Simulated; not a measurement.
# NbAlGa in the AlB2 type: electron–phonon coupling and resistivity, part 3 of 5

Wanted: the electron–phonon coupling λ, α²F(ω) and the phonon-limited resistivity of NbAlGa in the AlB2 type, on meshes from cheap to dear.

DFT PBE, scalar-relativistic, plane waves, PAW; PAW set soft_1.

So far. Step 5 (Phonons: q 2×2×2, k 4×4×6): Among the solved wavevectors the lowest mode, translations apart, is 20.6 cm⁻¹, so these are real on this k mesh. Step 6 (Electron–phonon run: q 2×2×2, k 4×4×6, scattering 8×8×8): The run stops because a mode is imaginary on the scattering mesh, where no scattering rate is defined; denser k meshes, other smearings and, between solved wavevectors, finer q meshes show whether the instability is real. The relaxed cell has a = 4.476, c = 2.816 Å (conventional setting).

The structure was built from a prototype and need not be the compound's stable phase.

## 7. Coupling and resistivity: q 3×3×2, k 6×6×8, scattering 8×8×12

The next rung changes the q mesh, which sets the reach of the force constants and couplings; the k mesh of the density and its response; the scattering mesh, which samples the Fermi surface.

The input, input.yaml:

```yaml
crystal:
  lattice:
    - [4.4757137384, 3.3081e-06, 0.0]
    - [-2.2378597341, 3.8760801435, 0.0]
    - [0.0, 0.0, 2.8164914985]
  atoms:
    - { symbol: Nb, position: [0.0, 0.0, 0.0] }
    - { symbol: Al, position: [0.3333333333, 0.6666666667, 0.5] }
    - { symbol: Ga, position: [0.6666666667, 0.3333333333, 0.5] }
kpoints:
  mp_grid: { grid: [6, 6, 8] }
hamiltonian:
  xc: pbe
  pseudopotentials: { kind: paw, paw: { folder: soft_1 } }
scf:
  occupations: { method: methfessel_paxton, width: 0.2 }
output:
  eigenvalues: true
phonons:
  method: dfpt
  qmesh: [3, 3, 2]
  temperatures: { t_max: 1000, t_step: 50 }
  qpath:
    path:
      - [[0.0, 0.0, 0.0], [0.5, 0.0, 0.0], [0.33333333, 0.33333333, 0.0], [0.0, 0.0, 0.0], [0.0, 0.0, 0.5], [0.5, 0.0, 0.5], [0.33333333, 0.33333333, 0.5], [0.0, 0.0, 0.5]]
      - [[0.5, 0.0, 0.5], [0.5, 0.0, 0.0]]
      - [[0.33333333, 0.33333333, 0.5], [0.33333333, 0.33333333, 0.0]]
    npoints: 10
  electrical_resistivity:
    mesh: [8, 8, 12]
    temperatures: [20.0, 50.0, 77.0, 100.0, 150.0, 200.0, 300.0, 400.0, 600.0, 800.0]
  superconductivity: { mesh: [8, 8, 12] }
```

On the command line:

```bash
dft run input.yaml --threads 4 --pin off --max-ram 12288MiB --backend cpu --events-out ev --progress --plain --runs-dir out
```

Numbers of over 12 decimals in the logs are rounded to 6 here.

The log of the run:

```text
[...]
Crystal: 3 atoms, lattice volume = 48.861 Å³
Basis set: ecut = 420 eV, 939 PW (Γ), exchange–correlation on 60×60×40 points (8 copies of the dense FFT grid, shifted against one another)
Bands: 19, of which v1, the nominal top of the filled ones, is band 15 counted from 1 (14 counted from 0)
Symmetry: 12 space group operations
k-points: 35 of 288 (time reversal used)
[...]
SCF iter   1: F=—  HF=-8874.022380 eV  |F-HF|=—  |Δ(HF+E_count)|=         —  Δρ=5.75e-2  dr2=2.15e0  ethr=3.10e-3  ⟨swp⟩=5.0  Hψ=3024  notcnv=0
[...]
SCF iter  10: F=-8873.381443 eV  HF=-8873.381443 eV  |F-HF|=1.82e-12  |Δ(HF+E_count)|=  9.09e-12  S|Δr|=    0.00e0  Δρ=6.72e-8  dr2=1.95e-12  ethr=1.00e-12  ⟨swp⟩=5.1  Hψ=2603  notcnv=0
SCF 1 converged in 10 iterations: F = -8873.381443 eV  dr2 = 1.95e-12
[...]
SCF iter   1: F=—  HF=-8874.022380 eV  |F-HF|=—  |Δ(HF+E_count)|=         —  Δρ=5.75e-2  dr2=2.15e0  ethr=3.10e-3  ⟨swp⟩=5.0  Hψ=3024  notcnv=0
[...]
SCF iter  10: F=-8873.381443 eV  HF=-8873.381443 eV  |F-HF|=1.82e-12  |Δ(HF+E_count)|=  9.09e-12  S|Δr|=    0.00e0  Δρ=6.69e-8  dr2=1.96e-12  ethr=1.00e-12  ⟨swp⟩=2.5  Hψ=1349  notcnv=0
SCF 2 converged in 10 iterations: F = -8873.381443 eV  dr2 = 1.96e-12
[...]
SCF converged after 10 iterations
[...]
Free energy (F): -8873.381443 eV
[...]
Internal energy: -8873.386820 eV  (E = F + TS)
E sigma→0 (E₀):  -8873.382787 eV
Entropy (-TS):   0.005376 eV (1.792 meV/atom)
Fermi energy:    13.328330 eV
[...]
--- Band table (eV; the first three rows and the last of 35) ---
  k-point 0: bands = [... 11 lower, 9.6435, 10.9997, 11.7984, 14.6806, 14.6806, 16.0200, 16.0200, 18.4188]
  k-point 1: bands = [... 11 lower, 9.9141, 11.4858, 12.0777, 13.6118, 13.6118, 17.0616, 17.0616, 18.0416]
  k-point 2: bands = [... 11 lower, 10.6995, 11.8141, 12.2773, 12.2773, 12.9824, 16.0900, 17.2944, 17.2944]
  k-point 34: bands = [... 11 lower, 10.3894, 10.6657, 12.0075, 13.6222, 14.5506, 15.0942, 15.4792, 15.8661]
[...]
ASR residual: 6.002e-5 → 0.000e0 eV/Å²; symmetrization residual: 3.016e-7 eV/Å²
  ASR residual per site (eV/Å²): 5.07e-5 9.08e-6 6.00e-5
  Γ frequencies (cm⁻¹): 0.00 0.00 0.00 86.55 168.96 168.96 176.15 314.13 314.13
--- Phonons (arbitrary-q DFPT): 6 irreducible q on the 3×3×2 mesh ---
[...]
interpolated dispersion: 93 rows × 9 modes
[...]
zero-point energy: 0.102542 eV/cell   skipped modes (ω ≤ 0): 3   left out of the sums: 4.68e-5 of the cell's modes: C_V's classical limit lies that fraction below 3 k_B per atom; for a crystal, a wire or a layer, F and S can be off by more, and a phonons.interpolated_qmesh denser along its periods is the remedy for the sampling
--- Electrical resistivity: potentials and phonons of a 3×3×2 supercell ---
  scattering by harmonic phonons alone, with no dipole-dipole term; scattering by other electrons, impurities, surfaces and spin disorder is left out, and so is spin–orbit coupling
  the resistivity is that of a variational response, whose dependence on the energy is improved iteratively
  at the Fermi level of each mesh (of a tensor a third of its trace):
           mesh   spin    states/(eV spin)  plasma energy (eV)         λ      λ_tr    ħω_log (meV)
         8×8×12                     0.7780              4.4763    0.8232    0.8745          11.450
          4×4×6                     0.9052              4.4803    0.8967    0.9688          11.082
  resistivity on the deck's mesh, µΩ·cm:
     T (K)       trace/3  mesh converged            xx            yy            zz    lowest order   relaxation time
     20.00     2.3492e-1              no     2.7226e-1     2.7226e-1     1.6023e-1       4.3292e-1         2.8862e-1
     50.00      3.3990e0              no      3.9419e0      3.9419e0      2.3133e0        4.7922e0          4.1162e0
     77.00      7.5893e0              no      8.7709e0      8.7709e0      5.2262e0        1.0044e1          8.9934e0
    100.00      1.1370e1              no      1.3113e1      1.3113e1      7.8832e0        1.4654e1          1.3320e1
    150.00      1.9565e1              no      2.2505e1      2.2505e1      1.3687e1        2.4587e1          2.2637e1
    200.00      2.7554e1              no      3.1644e1      3.1644e1      1.9372e1        3.4342e1          3.1714e1
    300.00      4.3133e1              no      4.9435e1      4.9435e1      3.0530e1        5.3750e1          4.9450e1
    400.00      5.8535e1              no      6.6992e1      6.6992e1      4.1621e1        7.3509e1          6.7009e1
    600.00      8.9268e1              no      1.0204e2      1.0204e2      6.3728e1        1.1441e2          1.0204e2
    800.00      1.1998e2              no      1.3712e2      1.3712e2      8.5699e1        1.5657e2          1.3692e2
  mean free path at 20 K (of a tensor a third of its trace): 900 nm by what each carries, 581 by the Fermi surface alone
[...]
the resistivity times a path that all electrons share, by the Fermi surface of the deck's mesh alone (a third of the trace): 1.338e-15 Ω·m²
  not converged in the mesh (λ; λ_tr; the resistivity at 20 K by 89.86 %; the resistivity at 50 K by 53.16 %; the resistivity at 77 K by 46.11 %; the resistivity at 100 K by 43.71 %; the resistivity at 150 K by 41.73 %; the resistivity at 200 K by 41.15 %; the resistivity at 300 K by 41.02 %; the resistivity at 400 K by 41.14 %; the resistivity at 600 K by 40.85 %; the resistivity at 800 K by 39.43 %): between neighb [...]
  vibrations of 18 cells: unjudged by the run; compare a larger repeat
  the changes of the potential over all sites missed a rigid shift's by 0.00 % (the site terms' by 0.02 %)
  between the force constants' wavevectors the phonons are obtained by Fourier interpolation alone: along a vector of fewer than three repeats the shortest translation of the supercell is 5.633 Å, and under 7.500 Å the phonon self-energy is left out by default: enlarge phonons.supercell (under dfpt, phonons.qmesh)
--- Superconductivity: potentials and phonons of a 3×3×2 supercell ---
           mesh         λ    ħω_log (meV)  μ* declared at (meV)
         8×8×12    0.8232          11.450               15.570
          4×4×6    0.8967          11.082               15.333
  λ by the species' shares of the modes' patterns: Nb 0.4117, Al 0.1087, Ga 0.3028
  with the Fermi level up to 41.3 meV (the hardest mode) off, states and modes as they are: density of states 0.7148 to 0.8472 /eV of one spin and cell, λ 0.7881 to 0.8666
  transition temperature on the deck's mesh (K), isotropic and anisotropic, restricted to the Fermi surface (FSR) and over the full bandwidth (FBW), and the last with the density of states resolved in a narrower window:
        μ*   McMillan   Allen–Dynes      iso. FSR      iso. FBW    aniso. FSR    aniso. FBW  narrow window
      0.08      7.445         7.885         7.342         7.342         8.073         8.065          8.079
      0.10      6.595         6.946         6.351         6.352         7.098         7.091          7.102
      0.12      5.775         6.054         5.433         5.438         6.191         6.188          6.194
      0.13      5.378         5.627         5.003         5.010         5.763         5.762          5.765
      0.14      4.991         5.212         4.592         4.601         5.353         5.354          5.355
      0.16      4.249         4.422         3.829         3.842         4.585         4.592          4.586
      0.20      2.912         3.013         2.539         2.560         3.262         3.279          3.262
  isotope coefficients −∂ln Tc/∂ln M under μ* = 0.13, the force constants as they are, of the isotropic transitions restricted to the Fermi surface and over the full bandwidth: Nb 0.297 and 0.297, Al 0.026 and 0.026, Ga 0.106 and 0.106
  gaps at the Fermi level over the full bandwidth under μ* = 0.1, 1.773 K: 0.539 to 1.788 meV
[...]
not converged in the mesh (λ, the transition temperature): between neighbouring meshes, the two finest first, λ moves by 8.93 % and the anisotropic transition temperature over the full bandwidth at μ* = 0.13 by 18.33 %; converged means that the two finest part by at most 2.00 % and 5.00 %
  vibrations of 18 cells: unjudged by the run; compare a larger repeat
[...]
```

Wall time 1.9 min (4 threads of AMD EPYC 9B14 (Zen 4), shared host); peak memory 0.83 GiB; 7.2 min of CPU time.

This step gave:

```yaml
zero_point_energy: 0.1025 eV/cell
share_of_imaginary_modes_in_the_plain_interpolation_between_solved_wavevectors: 0
highest_frequency_solved_or_plainly_interpolated: 334.6 cm⁻¹
debye_temperature_second_moment: 376 K
resistivity_at_300_k: 43.13 μΩ cm, mean of the axes
coupling_constant_lambda: 0.8232
density_of_states_at_the_fermi_level: 0.778 states/eV a spin and cell
log_mean_phonon_energy_omega_log: 11.45 meV
transport_coupling_constant_lambda_tr: 0.9663, 0.9663, 0.6909 (xx, yy, zz)
drude_plasma_energy: 4.243, 4.243, 4.91 eV (xx, yy, zz)
resistivity_times_mean_free_path: 14.81, 14.81, 10.51 × 10⁻¹⁶ Ω m² (xx, yy, zz)
second_moment_phonon_energy_omega: 15.57 meV
```

The Eliashberg function α²F has structure finer than the step of the table below, so its rows give means over 2 meV, whole bins alone (the curve runs from 0.161 to 41.2 meV). Peaks (meV: height): α²F 8.6: 0.594, 16.6: 0.287, 20.2: 0.366, 27.6: 0.11, 39.2: 0.557; α²F tr 8.6: 0.637, 16.6: 0.401, 18.9: 0.280, 20.2: 0.379, 27.6: 0.132, 38.6: 0.392, 39.2: 0.554.

Table of Eliashberg function α²F by phonon energy; means over each step:

| phonon energy (meV) | α²F | α²F tr |
| --- | --- | --- |
| 2 | 0.00150 | 0.00124 |
| 4 | 0.0106 | 0.0124 |
| 6 | 0.105 | 0.0896 |
| 8 | 0.519 | 0.469 |
| 10 | 0.254 | 0.286 |
| 12 | 0.223 | 0.270 |
| 14 | 0.220 | 0.254 |
| 16 | 0.243 | 0.319 |
| 18 | 0.185 | 0.263 |
| 20 | 0.230 | 0.256 |
| 22 | 0.113 | 0.128 |
| 24 | 0.0476 | 0.0569 |
| 26 | 0.0489 | 0.0606 |
| 28 | 0.0573 | 0.0705 |
| 30 | 0.0169 | 0.0238 |
| 32 | 0.0216 | 0.0292 |
| 34 | 0.0407 | 0.0527 |
| 36 | 0.00868 | 0.0107 |
| 38 | 0.241 | 0.211 |
| 40 | 0.167 | 0.154 |

By its own test the run is not converged in the mesh. λ = 0.823 and 43.1 μΩ cm at 300 K. The run's own test puts 41 % between its two finest meshes on the component of the resistivity at 300 K that moves most, so it is not converged. By the run's own test λ moves by 9 % between its two finest scattering meshes.

(Part 3 of 5 ends here.)

[Logs are printed without paths, hosts, clocks, repeated set-up lines and the standing remarks that a program may print on its own settings, such as how far it seeks lower states.]

[Hosts, paths, dates, database ids (printed as entryN), source tags and the programs' standing remarks are cut or masked in the printed files.]
